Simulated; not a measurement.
# Twisted h-AlN/h-SiC alternating trilayer, 38.21° (42 atoms): cost and accuracy of settings, part 2 of 4

One fixed geometry of twisted h-AlN/h-SiC alternating trilayer, 38.21° (42 atoms) is solved on a ladder of settings. A setting counts as converged where the r.m.s. difference of forces stays under 1 % of the r.m.s. force.

Kohn-Sham DFT, PBE+D3(BJ), PAW (set soft_2), plane waves.

The cell: 14 Al, 14 N, 7 Si and 7 C. Beside vacuum, support functions can miss their usual error bounds without a warning.

So far. Step 3 (Charge +1 (smearing 0.025 eV, spin polarised)): Forces differ from the reference by 155 meV/Å r.m.s., 44 % of their size. The charged cell sits on a uniform background, and 6 levels, counted over both spins, are partly filled, with a moment of 0.43 μB; smearing, self-interaction or a start without moments can each leave the charge so.

**4. Dispersion off**

The dispersion term is taken out, to show its share in the forces. Such a term doesn't depend on the density, so the levels stay.

This step: Kohn-Sham DFT, PBE, PAW (set soft_2), plane waves.

Input file input.yaml:

```yaml
crystal:
  lattice:
    - [8.2415, 0.0, 0.0]
    - [-4.12075, 7.13735, 0.0]
    - [0.0, 0.0, 20.35]
  atoms:
    [... the 42 atom lines of step 2 ...]
kpoints:
  mp_grid: { grid: [2, 2, 1] }
hamiltonian:
  xc: pbe
scf:
  occupations: { method: fixed }
output:
  forces: true
  populations: true
  dos:
    method: { smearing: { sigma: 0.08 } }
    de: 0.1
    projected:
      site_lists:
        Al: [Al]
        C: [C]
        "N": ["N"]
        Si: [Si]
        layer_1: [0, 1, 2, 3, 4, 5, 6, 7, 8, 9, 10, 11, 12, 13]
        layer_2: [14, 15, 16, 17, 18, 19, 20, 21, 22, 23, 24, 25, 26, 27]
        layer_3: [28, 29, 30, 31, 32, 33, 34, 35, 36, 37, 38, 39, 40, 41]
  eigenvalues: true
```

The run is started by

```
$ dft run input.yaml --threads 4 --pin off --max-ram 8192MiB --backend cpu --events-out ev --progress --plain --runs-dir out
```

Numbers of over 12 decimals in the logs are rounded to 6 here.

What it wrote:

```text
[...]
Crystal: 42 atoms, lattice volume = 1197.037 Å³
Basis set: ecut = 420 eV, 23439 PW (Γ), exchange–correlation on 120×120×288 points (8 copies of the dense FFT grid, shifted against one another)
Bands: 126, of which v1, the nominal top of the filled ones, is band 84 counted from 1 (83 counted from 0)
Symmetry: 1 space group operations
[...]
k-points: 4
[...]
SCF iter   1: F=—  HF=-19127.297704 eV  |F-HF|=—  |Δ(HF+E_count)|=         —  Δρ=2.10e-3  dr2=1.41e-1  ethr=1.77e-3  ⟨swp⟩=5.2  Hψ=2075  notcnv=0  defer=158
[...]
SCF iter   7: F=—  HF=-19127.296599 eV  |F-HF|=—  |Δ(HF+E_count)|=   2.39e-6  Δρ=5.95e-6  dr2=4.53e-7  ethr=7.64e-9  ⟨swp⟩=2.0  Hψ=643  notcnv=0  defer=155
SCF iter   8: F=-19127.296599 eV  HF=-19127.296599 eV  |F-HF|=2.76e-8  |Δ(HF+E_count)|=   4.08e-7  Δρ=2.08e-6  dr2=5.34e-8  ethr=5.95e-11  ⟨swp⟩=28.2  Hψ=4718  notcnv=0
SCF 1 converged in 8 iterations: F = -19127.296599 eV  dr2 = 5.34e-8
[...]
SCF converged after 8 iterations
Free energy (F): -19127.296599 eV
[...]
Internal energy: -19127.296599 eV  (E = F + TS)
E sigma→0 (E₀):  -19127.296599 eV
Fermi energy:    0.116909 eV
[...]
Σ components = -19127.296599   (vs F -19127.296599, Δ=0.00e0)
--- Forces (eV/Å), atoms counted from 1 ---
  atom   1  Al     0.10404356     0.19332208     0.13694170
  atom   2  N     -0.06102979    -0.74712585    -0.15152590
  atom   3  Al     0.00231676     0.34037716    -0.14357236
  atom   4  N      0.44521236    -0.39679157    -0.26896442
[...]
atom  42  N     -0.21722550    -0.51497593     0.39177563
  max |Σ_I F_I| component: 3.46e-6 eV/Å
--- Band table (eV) ---
[...]
--- Löwdin populations: 42 sites ---
  site symbol       q [e]
     0     Al      1.8539
     1      N      6.0786
     2     Al      1.8630
[...]
41      N      6.0796
  spilling = 0.010271 (of n_electrons = 168.000000)
```

It took 17 s on 4 threads of Arm Neoverse V2, shared host; peak memory 3.3 GiB.

Forces differ from the reference by 34 meV/Å r.m.s., 9.4 % of their size.

**5. Γ point alone**

Γ alone is the cheapest sampling; it is sound only if the cell is large enough.

This step: Kohn-Sham DFT, PBE+D3(BJ), PAW (set soft_2), plane waves.

Edit input.yaml of step 4 so:

```diff
@@ -8,5 +8,6 @@
 kpoints:
-  mp_grid: { grid: [2, 2, 1] }
+  mp_grid: { grid: [1, 1, 1] }
 hamiltonian:
   xc: pbe
+  dispersion: d3bj
 scf:
```

What it wrote:

```text
[...]
Crystal: 42 atoms, lattice volume = 1197.037 Å³
Basis set: ecut = 420 eV, 23439 PW (Γ), exchange–correlation on 120×120×288 points (8 copies of the dense FFT grid, shifted against one another)
Bands: 126, of which v1, the nominal top of the filled ones, is band 84 counted from 1 (83 counted from 0)
Symmetry: 1 space group operations
[...]
k-points: 1
[...]
SCF iter   1: F=—  HF=-19136.545784 eV  |F-HF|=—  |Δ(HF+E_count)|=         —  Δρ=3.33e-3  dr2=3.78e-1  ethr=1.77e-3  ⟨swp⟩=6.0  Hψ=549  notcnv=0  defer=38
[...]
SCF iter   8: F=-19136.479553 eV  HF=-19136.479553 eV  |F-HF|=5.22e-8  |Δ(HF+E_count)|=   8.53e-8  Δρ=3.18e-6  dr2=9.25e-8  ethr=5.95e-11  ⟨swp⟩=23.0  Hψ=1254  notcnv=0
SCF 1 converged in 8 iterations: F = -19136.479553 eV  dr2 = 9.25e-8
[...]
SCF converged after 8 iterations
Free energy (F): -19136.479553 eV
[...]
Internal energy: -19136.479553 eV  (E = F + TS)
E sigma→0 (E₀):  -19136.479553 eV
Fermi energy:    -0.382970 eV
[...]
--- Forces (eV/Å), atoms counted from 1 ---
  atom   1  Al     0.09842577     0.17802801     0.12398919
  atom   2  N     -0.05931526    -0.71014679    -0.13654631
  atom   3  Al     0.00083522     0.34090789    -0.11618441
  atom   4  N      0.46593398    -0.38633253    -0.24125193
  atom   5  Al     0.16672306     0.57526236    -0.00220478
  atom   6  N     -0.36826904    -0.17614249    -0.27104512
  atom   7  Al    -0.50451731    -0.49820091    -0.12583012
  atom   8  N     -0.47684014    -0.56522064    -0.41496024
  atom   9  Al     0.19195203     0.40292089     0.10623060
  atom  10  N      0.04373510     0.53823458    -0.08964017
  atom  11  Al     0.49805101     0.18794785    -0.14072279
  atom  12  N      0.10850397    -0.21347021    -0.11098554
  atom  13  Al     0.34192128    -0.14807874     0.02629368
  atom  14  N     -0.51998316     0.46798807    -0.21393338
[...]
atom  41  Al    -0.05751616     0.24930667    -0.22951222
  atom  42  N     -0.21157386    -0.53449090     0.36578807
  max |Σ_I F_I| component: 2.95e-5 eV/Å
--- Band table (eV) ---
[...]
--- Löwdin populations: 42 sites ---
  site symbol       q [e]
     0     Al      1.8664
     1      N      6.0750
     2     Al      1.8830
[...]
41      N      6.0733
  spilling = 0.009844 (of n_electrons = 168.000000)
```

Run time: 4.6 s. Hardware: 4 threads; peak memory 0.98 GiB.

Forces differ from the reference by 37 meV/Å r.m.s., 10 % of their size, far over a tolerance of 1 %; the energy by -38 meV/atom and the gap by +1.1 eV. The setting is coarser than the default on purpose.

**6. Support functions low**

The cell is solved in localised support functions. The level low gives here a grid of 48×48×96 points and a radius of 3.87 Å.

This step: Kohn-Sham DFT, PBE+D3(BJ), PAW (set soft_2), localised support functions (low).

input.yaml, the sections that differ from step 5:

```yaml
kpoints:
  mp_grid: { grid: [2, 2, 1] }
scf:
  occupations: { method: fixed }
  eigensolver: { kind: { support_functions: { accuracy: low } } }
  mixing: { beta: 0.4 }
  max_iter: 150
output:
  forces: true
  eigenvalues: true
# crystal, hamiltonian: as in step 5
```

What it wrote:

```text
Warning: scf.eigensolver.kind.support_functions: disabling space-group detection — the functions' gradient is summed over unrotated k-points, so no spatial operation reduces the k-mesh or symmetrises the density; time reversal is kept, so that k and −k are solved as one point where they differ and the mesh holds both, and exact exchange and, on two spinor components, a DFT+U term hold to it where the run has them: [...]
settings of this run that can trade accuracy for cost: scf.eigensolver.kind.support_functions; scf.eigensolver.kind.support_functions.accuracy: low [...]
[...]
Crystal: 42 atoms, lattice volume = 1197.037 Å³
Basis set: ecut = 420 eV, 23439 PW (Γ), exchange–correlation on 120×120×288 points (8 copies of the dense FFT grid, shifted against one another)
Bands: 101, of which v1, the nominal top of the filled ones, is band 84 counted from 1 (83 counted from 0)
Symmetry: 1 space group operations
k-points: 4
[...]
Eigensolver: Support functions (low, 48×48×96 points, laid for a spacing of at most 0.212739 Å, radius 3.873205 Å, 32 sites without an atom, 3 species' potentials softened for the grid, 4 wholly corrected for its errors in the mean over positions, 4 with the egg-box correction, energy correction by stochastic trace)
[...]
SCF iter   1: F=—  HF=-19175.538362 eV  |F-HF|=—  |Δ(HF+E_count)|=         —  Δρ=1.14e-1  dr2=2.07e2  ethr=1.00e-1
[...]
SCF iter  12: F=—  HF=-19135.003830 eV  |F-HF|=—  |Δ(HF+E_count)|=   5.03e-4  Δρ=2.79e-5  dr2=1.28e-5  ethr=2.46e-8  κ⁻¹=4.0e-6(r=7)
SCF iter  13: F=-19135.004221 eV  HF=-19135.004221 eV  |F-HF|=2.66e-7  |Δ(HF+E_count)|=   3.91e-4  Δρ=1.01e-5  dr2=1.11e-6  ethr=7.60e-9
SCF 1 converged in 13 iterations: F = -19135.008956 eV  dr2 = 1.11e-6
[...]
SCF converged after 13 iterations
Stability not checked: this state was not tested for a lower state beside it, because the mixer in use, unlike msr1, does not test its closes by its own steps (another_mixer; see scf.mixing.algorithm and scf.lower_state_search)
Free energy (F): -19135.008956 eV
[...]
Internal energy: -19135.008956 eV  (E = F + TS)
E sigma→0 (E₀):  -19135.008956 eV
Fermi energy:    0.116841 eV
[...]
Σ components = -19135.008956   (vs F -19135.008956, Δ=0.00e0)
--- Forces (eV/Å), atoms counted from 1 ---
  atom   1  Al     0.10277734     0.19428147     0.22617222
  atom   2  N     -0.06069994    -0.74666814    -0.10695841
  atom   3  Al     0.00259618     0.34022817    -0.05021761
  atom   4  N      0.44458082    -0.39687505    -0.22340843
[...]
atom  42  N     -0.21733160    -0.51431801     0.34675594
  max |Σ_I F_I| component: 1.94e-3 eV/Å
--- Band table (eV) ---
[...]
```

Elapsed: 80 s, on 4 threads; peak memory 2.6 GiB.

The program notes that the band table was not solved further than the SCF left it and it switched symmetry off.

Keys that differ from the reference: support_functions.accuracy = "low", scf.max_iter = 150 and scf.mixing.beta = 0.4.

Forces differ from the reference by 0.26 meV/Å r.m.s., 0.073 % of their size, well within a tolerance of 1 %; the energy by -2.6 meV/atom.

**7. K-mesh 3×3×1**

A denser mesh tests the sampling of the Brillouin zone.

This step: Kohn-Sham DFT, PBE+D3(BJ), PAW (set soft_2), plane waves.

input.yaml, the sections that differ from step 6:

```yaml
kpoints:
  mp_grid: { grid: [3, 3, 1] }
scf:
  occupations: { method: fixed }
output:
  forces: true
  populations: true
  dos:
    method: { smearing: { sigma: 0.15 } }
    de: 0.1
    projected:
      site_lists:
        Al: [Al]
        C: [C]
        "N": ["N"]
        Si: [Si]
        layer_1: [0, 1, 2, 3, 4, 5, 6, 7, 8, 9, 10, 11, 12, 13]
        layer_2: [14, 15, 16, 17, 18, 19, 20, 21, 22, 23, 24, 25, 26, 27]
        layer_3: [28, 29, 30, 31, 32, 33, 34, 35, 36, 37, 38, 39, 40, 41]
  eigenvalues: true
# crystal, hamiltonian: as in step 6
```

What it wrote:

```text
[...]
Crystal: 42 atoms, lattice volume = 1197.037 Å³
Basis set: ecut = 420 eV, 23439 PW (Γ), exchange–correlation on 120×120×288 points (8 copies of the dense FFT grid, shifted against one another)
Bands: 126, of which v1, the nominal top of the filled ones, is band 84 counted from 1 (83 counted from 0)
Symmetry: 1 space group operations
[...]
k-points: 5 of 9 (time reversal used)
[...]
SCF iter   1: F=—  HF=-19134.932792 eV  |F-HF|=—  |Δ(HF+E_count)|=         —  Δρ=2.14e-3  dr2=1.49e-1  ethr=1.77e-3  ⟨swp⟩=5.6  Hψ=2643  notcnv=0  defer=196
[...]
SCF iter   7: F=—  HF=-19134.925732 eV  |F-HF|=—  |Δ(HF+E_count)|=   8.77e-7  Δρ=5.26e-6  dr2=3.11e-7  ethr=9.41e-9  ⟨swp⟩=2.0  Hψ=832  notcnv=0  defer=193
SCF iter   8: F=-19134.925732 eV  HF=-19134.925732 eV  |F-HF|=7.46e-9  |Δ(HF+E_count)|=   2.75e-7  Δρ=1.89e-6  dr2=4.31e-8  ethr=5.95e-11  ⟨swp⟩=28.6  Hψ=6059  notcnv=0
SCF 1 converged in 8 iterations: F = -19134.925732 eV  dr2 = 4.31e-8
[...]
SCF converged after 8 iterations
Free energy (F): -19134.925732 eV
[...]
Internal energy: -19134.925732 eV  (E = F + TS)
E sigma→0 (E₀):  -19134.925732 eV
Fermi energy:    0.080245 eV
[...]
Σ components = -19134.925732   (vs F -19134.925732, Δ=0.00e0)
--- Forces (eV/Å), atoms counted from 1 ---
  atom   1  Al     0.10251618     0.19520552     0.22081732
  atom   2  N     -0.06177270    -0.74828805    -0.10434480
  atom   3  Al     0.00231357     0.34001372    -0.05669316
  atom   4  N      0.44687166    -0.39666932    -0.22296150
[...]
atom  42  N     -0.21725801    -0.51578688     0.34614903
  max |Σ_I F_I| component: 2.56e-5 eV/Å
--- Band table (eV; the first three rows and the last of 5) ---
[...]
--- Löwdin populations: 42 sites ---
  site symbol       q [e]
     0     Al      1.8540
     1      N      6.0790
     2     Al      1.8632
[...]
41      N      6.0800
  spilling = 0.010267 (of n_electrons = 168.000000)
```

Wall time 36 s (4 threads); peak memory 3.1 GiB; 2.4 min of CPU time.

Forces differ from the reference by 3.1 meV/Å r.m.s., 0.87 % of their size, within a tolerance of 1 %; the energy by -0.59 meV/atom and the gap by +0.094 eV.

**8. Functional BLYP+D3(BJ)**

BLYP pairs Becke exchange with LYP correlation, a common choice for molecules and liquids; it tends to underbind solids. Besides, the parameters of the dispersion term change with the functional.

This step: Kohn-Sham DFT, BLYP+D3(BJ), PAW (set soft_2), plane waves.

Edit input.yaml of step 7 so:

```diff
@@ -8,5 +8,5 @@
 kpoints:
-  mp_grid: { grid: [3, 3, 1] }
+  mp_grid: { grid: [2, 2, 1] }
 hamiltonian:
-  xc: pbe
+  xc: blyp
   dispersion: d3bj
@@ -16,5 +16,5 @@
   forces: true
-  populations: true
+  populations: intrinsic
   dos:
-    method: { smearing: { sigma: 0.15 } }
+    method: { smearing: { sigma: 0.1 } }
     de: 0.1
```

What it wrote:

```text
[...]
Crystal: 42 atoms, lattice volume = 1197.037 Å³
Basis set: ecut = 420 eV, 23439 PW (Γ), exchange–correlation on 120×120×288 points (8 copies of the dense FFT grid, shifted against one another)
Bands: 126, of which v1, the nominal top of the filled ones, is band 84 counted from 1 (83 counted from 0)
Symmetry: 1 space group operations
[...]
k-points: 4
[...]
SCF iter   1: F=—  HF=-19247.529120 eV  |F-HF|=—  |Δ(HF+E_count)|=         —  Δρ=1.05e-2  dr2=1.51e0  ethr=1.77e-3  ⟨swp⟩=5.2  Hψ=2106  notcnv=0  defer=158
[...]
SCF iter   8: F=—  HF=-19247.129026 eV  |F-HF|=—  |Δ(HF+E_count)|=   1.32e-6  Δρ=4.26e-6  dr2=1.93e-7  ethr=6.17e-9  ⟨swp⟩=2.0  Hψ=655  notcnv=0  defer=151
SCF iter   9: F=-19247.129026 eV  HF=-19247.129026 eV  |F-HF|=2.16e-8  |Δ(HF+E_count)|=   9.66e-8  Δρ=1.35e-6  dr2=3.14e-8  ethr=5.95e-11  ⟨swp⟩=27.2  Hψ=4862  notcnv=0
SCF 1 converged in 9 iterations: F = -19247.129026 eV  dr2 = 3.14e-8
[...]
SCF converged after 9 iterations
Free energy (F): -19247.129026 eV
[...]
Internal energy: -19247.129026 eV  (E = F + TS)
E sigma→0 (E₀):  -19247.129026 eV
Fermi energy:    0.435305 eV
[...]
Σ components = -19247.129026   (vs F -19247.129026, Δ=0.00e0)
--- Forces (eV/Å), atoms counted from 1 ---
  atom   1  Al     0.10474043     0.19175612     0.12413568
  atom   2  N     -0.05724231    -0.75723227    -0.03531290
  atom   3  Al     0.00549654     0.32737330    -0.13302086
  atom   4  N      0.44323382    -0.39590601    -0.15124006
[...]
atom  42  N     -0.22871863    -0.52199746     0.29054019
  max |Σ_I F_I| component: 8.90e-5 eV/Å
--- Band table (eV) ---
[...]
--- intrinsic populations: 42 sites ---
  site symbol       q [e]
     0     Al      1.8471
     1      N      6.1654
     2     Al      1.8559
[...]
41      N      6.1665
  spilling = 0.000000 (of n_electrons = 168.000000)
```

Run time: 18 s. Hardware: 4 threads; peak memory 3.3 GiB; 70 s of CPU time.

Forces differ from the reference by 40 meV/Å r.m.s., 11 % of their size; the gap by +0.089 eV.

**9. Cutoff 300 eV**

A lower cutoff means fewer plane waves; the question is what that does to the forces. It goes from 420 to 300 eV.

This step: Kohn-Sham DFT, PBE+D3(BJ), PAW (set soft_2), plane waves.

Edit input.yaml of step 8 so:

```diff
@@ -10,3 +10,3 @@
 hamiltonian:
-  xc: blyp
+  xc: pbe
   dispersion: d3bj
@@ -16,5 +16,5 @@
   forces: true
-  populations: intrinsic
+  populations: true
   dos:
-    method: { smearing: { sigma: 0.1 } }
+    method: { smearing: { sigma: 0.15 } }
     de: 0.1
@@ -30 +30,3 @@
   eigenvalues: true
+basis:
+  ecutwfc: "300 eV"
```

What it wrote:

```text
Warning: basis.ecutwfc = 300 eV is below the records' recommended 420 eV, and the density's cutoff is lower with it unless basis.ecutrho_ratio is high enough to keep the records' density cutoff: compare with a run at a higher cutoff
[...]
Crystal: 42 atoms, lattice volume = 1197.037 Å³
Basis set: ecut = 300 eV, 14103 PW (Γ), exchange–correlation on 96×96×240 points (8 copies of the dense FFT grid, shifted against one another)
Bands: 126, of which v1, the nominal top of the filled ones, is band 84 counted from 1 (83 counted from 0)
Symmetry: 1 space group operations
[...]
k-points: 4
[...]
SCF iter   1: F=—  HF=-19129.821592 eV  |F-HF|=—  |Δ(HF+E_count)|=         —  Δρ=5.61e-3  dr2=2.27e-1  ethr=1.77e-3  ⟨swp⟩=5.5  Hψ=2058  notcnv=0  defer=157
[...]
SCF iter   9: F=-19129.878561 eV  HF=-19129.878561 eV  |F-HF|=6.55e-9  |Δ(HF+E_count)|=   2.13e-7  Δρ=1.12e-6  dr2=1.58e-8  ethr=5.95e-11  ⟨swp⟩=29.0  Hψ=4751  notcnv=0
SCF 1 converged in 9 iterations: F = -19129.878561 eV  dr2 = 1.58e-8
[...]
SCF converged after 9 iterations
Free energy (F): -19129.878561 eV
[...]
Internal energy: -19129.878561 eV  (E = F + TS)
E sigma→0 (E₀):  -19129.878561 eV
Fermi energy:    0.121057 eV
[...]
--- Forces (eV/Å), atoms counted from 1 ---
  atom   1  Al     0.10322224     0.19643984     0.22394443
  atom   2  N     -0.06983545    -0.76365331    -0.09914294
  atom   3  Al     0.00066612     0.35985434    -0.05520203
  atom   4  N      0.46405509    -0.40172578    -0.21995924
  atom   5  Al     0.18504284     0.60064669     0.03267716
  atom   6  N     -0.36549241    -0.19040364    -0.25386770
  atom   7  Al    -0.51092729    -0.52453454    -0.08899916
  atom   8  N     -0.49738830    -0.59010017    -0.42310273
  atom   9  Al     0.18493289     0.40402344     0.20844450
  atom  10  N      0.02723561     0.56533680    -0.05920493
  atom  11  Al     0.49199954     0.19810093    -0.10222663
  atom  12  N      0.13269416    -0.20765477    -0.07150258
  atom  13  Al     0.36672739    -0.15459048     0.13556457
  atom  14  N     -0.53144141     0.49481366    -0.18536112
[...]
atom  41  Al    -0.05408590     0.24376935    -0.32121127
  atom  42  N     -0.21281326    -0.53703869     0.33796357
  max |Σ_I F_I| component: 5.10e-5 eV/Å
--- Band table (eV) ---
[...]
--- Löwdin populations: 42 sites ---
  site symbol       q [e]
     0     Al      1.8472
     1      N      6.0881
     2     Al      1.8563
[...]
41      N      6.0890
  spilling = 0.010010 (of n_electrons = 168.000000)
```

The job ended after 11 s (4 threads; peak memory 2.1 GiB).

The program notes that the cutoff lies under the one recommended for these potentials.

Forces differ from the reference by 12 meV/Å r.m.s., 3.3 % of their size, over a tolerance of 1 %; the energy by +120 meV/atom. The setting is coarser than the default on purpose.

(Part 2 of 4 ends here.)

[Logs are printed without paths, hosts, clocks, repeated set-up lines and the standing remarks that a program may print on its own settings, such as how far it seeks lower states.]

[Hosts, paths, dates, database ids (printed as entryN), source tags and the programs' standing remarks are cut or masked in the printed files.]
